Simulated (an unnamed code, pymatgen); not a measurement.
# FeRu3C: diffraction from a script

Aim: the powder lines of FeRu3C, from the structure by a short script. A made-up structure: cell and coordinates come from a PBEsol relaxation of a made-up starting structure.

Library: pymatgen 2026.9.24; kinematic powder X-ray diffraction, neutral independent atoms without anomalous dispersion, Lorentz-polarisation factor of an unpolarised beam without monochromator.

## Run 1: Cu Kα1 X-rays, λ = 1.54056 Å

Contents of run.py:

```python
from pymatgen.analysis.diffraction.xrd import XRDCalculator
from pymatgen.core import Lattice, Structure

s = Structure.from_spacegroup(
    "Pm-3m", Lattice.cubic(3.95677),
    ["Ru", "Fe", "C"],
    [[0.5, 0.5, 0],
     [0, 0, 0],
     [0.5, 0.5, 0.5]], tol=1e-3)
print(s.composition.formula, "|", len(s), "sites | density %.3f g/cm^3" % s.density)
calc = XRDCalculator(wavelength="CuKa1")
pat = calc.get_pattern(s, two_theta_range=(10, 80))
from math import pi
print("  2theta        Q        d        I  hkl")
for tt, d, i, hkls in zip(pat.x, pat.d_hkls, pat.y, pat.hkls):
    if i >= 0.1:
        print(f"{tt:8.3f} {2 * pi / d:8.4f} {d:8.4f} {i:8.2f}  " + " ".join("(" + " ".join(map(str, h["hkl"])) + ")x%d" % h["multiplicity"] for h in hkls))
```

```console
$ python run.py
```

```text
Fe1 Ru3 C1 | 5 sites | density 9.947 g/cm^3
  2theta        Q        d        I  hkl
  22.451   1.5880   3.9568     8.11  (1 0 0)x6
  31.961   2.2457   2.7979     2.24  (1 1 0)x12
  39.411   2.7504   2.2844   100.00  (1 1 1)x8
  45.828   3.1759   1.9784    53.56  (2 0 0)x6
  51.609   3.5508   1.7695     3.12  (2 1 0)x24
  56.960   3.8897   1.6153     1.12  (2 1 1)x24
  66.819   4.4914   1.3989    33.12  (2 2 0)x12
  71.468   4.7639   1.3189     1.49  (3 0 0)x6 (2 2 1)x24
  75.993   5.0216   1.2512     0.53  (3 1 0)x24
```

It took 1.4 s on 4 threads of Arm Neoverse V1, with other jobs on the host, peak memory 0.17 GiB.

9 lines are printed; the strongest is 111 at 39.41° (d = 2.284 Å).

## Run 2: Cu Kα1 X-rays, λ = 1.54056 Å

Changes to run.py:

```diff
@@ -6 +6 @@
-    ["Ru", "Fe", "C"],
+    [{"Ru": 0.9733, "Fe": 0.0267}, {"Fe": 0.92, "Ru": 0.08}, "C"],
```

```console
$ python run.py
```

```text
Fe1.0001 Ru2.9999 C1 | 5 sites | density 9.947 g/cm^3
  2theta        Q        d        I  hkl
  22.451   1.5880   3.9568     6.82  (1 0 0)x6
  31.961   2.2457   2.7979     1.65  (1 1 0)x12
  39.411   2.7504   2.2844   100.00  (1 1 1)x8
  45.828   3.1759   1.9784    53.56  (2 0 0)x6
  51.609   3.5508   1.7695     2.59  (2 1 0)x24
  56.960   3.8897   1.6153     0.85  (2 1 1)x24
  66.819   4.4914   1.3989    33.12  (2 2 0)x12
  71.468   4.7639   1.3189     1.23  (3 0 0)x6 (2 2 1)x24
  75.993   5.0216   1.2512     0.40  (3 1 0)x24
```

Run time: 1.4 s on 4 threads of Arm Neoverse V1 (shared host), peak memory 0.17 GiB.

9 lines are printed; the strongest is 111 at 39.41° (d = 2.284 Å), with Fe on site 2 exchanged with Ru on site 1, x = 0.08.

## Run 3: Cu Kα1 X-rays, λ = 1.54056 Å

Changes to run.py:

```diff
@@ -6 +6 @@
-    [{"Ru": 0.9733, "Fe": 0.0267}, {"Fe": 0.92, "Ru": 0.08}, "C"],
+    [{"Ru": 0.95, "Fe": 0.05}, {"Fe": 0.85, "Ru": 0.15}, "C"],
```

```console
$ python run.py
```

```text
Fe1 Ru3 C1 | 5 sites | density 9.947 g/cm^3
  2theta        Q        d        I  hkl
  22.451   1.5880   3.9568     5.78  (1 0 0)x6
  31.961   2.2457   2.7979     1.20  (1 1 0)x12
  39.411   2.7504   2.2844   100.00  (1 1 1)x8
  45.828   3.1759   1.9784    53.56  (2 0 0)x6
  51.609   3.5508   1.7695     2.16  (2 1 0)x24
  56.960   3.8897   1.6153     0.64  (2 1 1)x24
  66.819   4.4914   1.3989    33.12  (2 2 0)x12
  71.468   4.7639   1.3189     1.02  (3 0 0)x6 (2 2 1)x24
  75.993   5.0216   1.2512     0.31  (3 1 0)x24
```

It took 1.5 s on 4 threads of Arm Neoverse V1 (shared host), peak memory 0.17 GiB.

9 lines are printed; the strongest is 111 at 39.41° (d = 2.284 Å), with Fe on site 2 exchanged with Ru on site 1, x = 0.15.

## Run 4: Cu Kα1 X-rays, λ = 1.54056 Å

Changes to run.py:

```diff
@@ -6 +6 @@
-    [{"Ru": 0.95, "Fe": 0.05}, {"Fe": 0.85, "Ru": 0.15}, "C"],
+    [{"Ru": 0.9, "Fe": 0.1}, {"Fe": 0.7, "Ru": 0.3}, "C"],
```

```console
$ python run.py
```

```text
Fe1 Ru3 C1 | 5 sites | density 9.947 g/cm^3
  2theta        Q        d        I  hkl
  22.451   1.5880   3.9568     3.84  (1 0 0)x6
  31.961   2.2457   2.7979     0.48  (1 1 0)x12
  39.411   2.7504   2.2844   100.00  (1 1 1)x8
  45.828   3.1759   1.9784    53.56  (2 0 0)x6
  51.609   3.5508   1.7695     1.38  (2 1 0)x24
  56.960   3.8897   1.6153     0.29  (2 1 1)x24
  66.819   4.4914   1.3989    33.12  (2 2 0)x12
  71.468   4.7639   1.3189     0.64  (3 0 0)x6 (2 2 1)x24
  75.993   5.0216   1.2512     0.14  (3 1 0)x24
```

Time and hardware: 1.5 s on 4 threads of Arm Neoverse V1 (shared host), peak memory 0.17 GiB.

9 lines are printed; the strongest is 111 at 39.41° (d = 2.284 Å), with Fe on site 2 exchanged with Ru on site 1, x = 0.3.

## Run 5: Cu Kα1 X-rays, λ = 1.54056 Å

Changes to run.py:

```diff
@@ -6 +6 @@
-    [{"Ru": 0.9, "Fe": 0.1}, {"Fe": 0.7, "Ru": 0.3}, "C"],
+    [{"Ru": 0.8667, "Fe": 0.1333}, {"Fe": 0.6, "Ru": 0.4}, "C"],
```

```console
$ python run.py
```

```text
Fe0.9999 Ru3.0001 C1 | 5 sites | density 9.947 g/cm^3
  2theta        Q        d        I  hkl
  22.451   1.5880   3.9568     2.77  (1 0 0)x6
  31.961   2.2457   2.7979     0.18  (1 1 0)x12
  39.411   2.7504   2.2844   100.00  (1 1 1)x8
  45.828   3.1759   1.9784    53.56  (2 0 0)x6
  51.609   3.5508   1.7695     0.95  (2 1 0)x24
  56.960   3.8897   1.6153     0.14  (2 1 1)x24
  66.819   4.4914   1.3989    33.12  (2 2 0)x12
  71.468   4.7639   1.3189     0.44  (3 0 0)x6 (2 2 1)x24
```

Time and hardware: 1.5 s on 4 threads of Arm Neoverse V1, with other jobs on the host, peak memory 0.17 GiB.

8 lines are printed; the strongest is 111 at 39.41° (d = 2.284 Å), with Fe on site 2 exchanged with Ru on site 1, x = 0.4.

**Reading.** The cell of run 1 is cubic, Pm-3m. In the true structure no condition holds for general hkl: the lattice is primitive. The space group sets no further condition on zones or rows. Absences alone leave P23, Pm-3, P432, P-43m and Pm-3m; intensities must choose among them.

[Logs are printed without paths, hosts, clocks, repeated set-up lines and the standing remarks that a program may print on its own settings, such as how far it seeks lower states.]

[A formula made up here can match a known compound.]
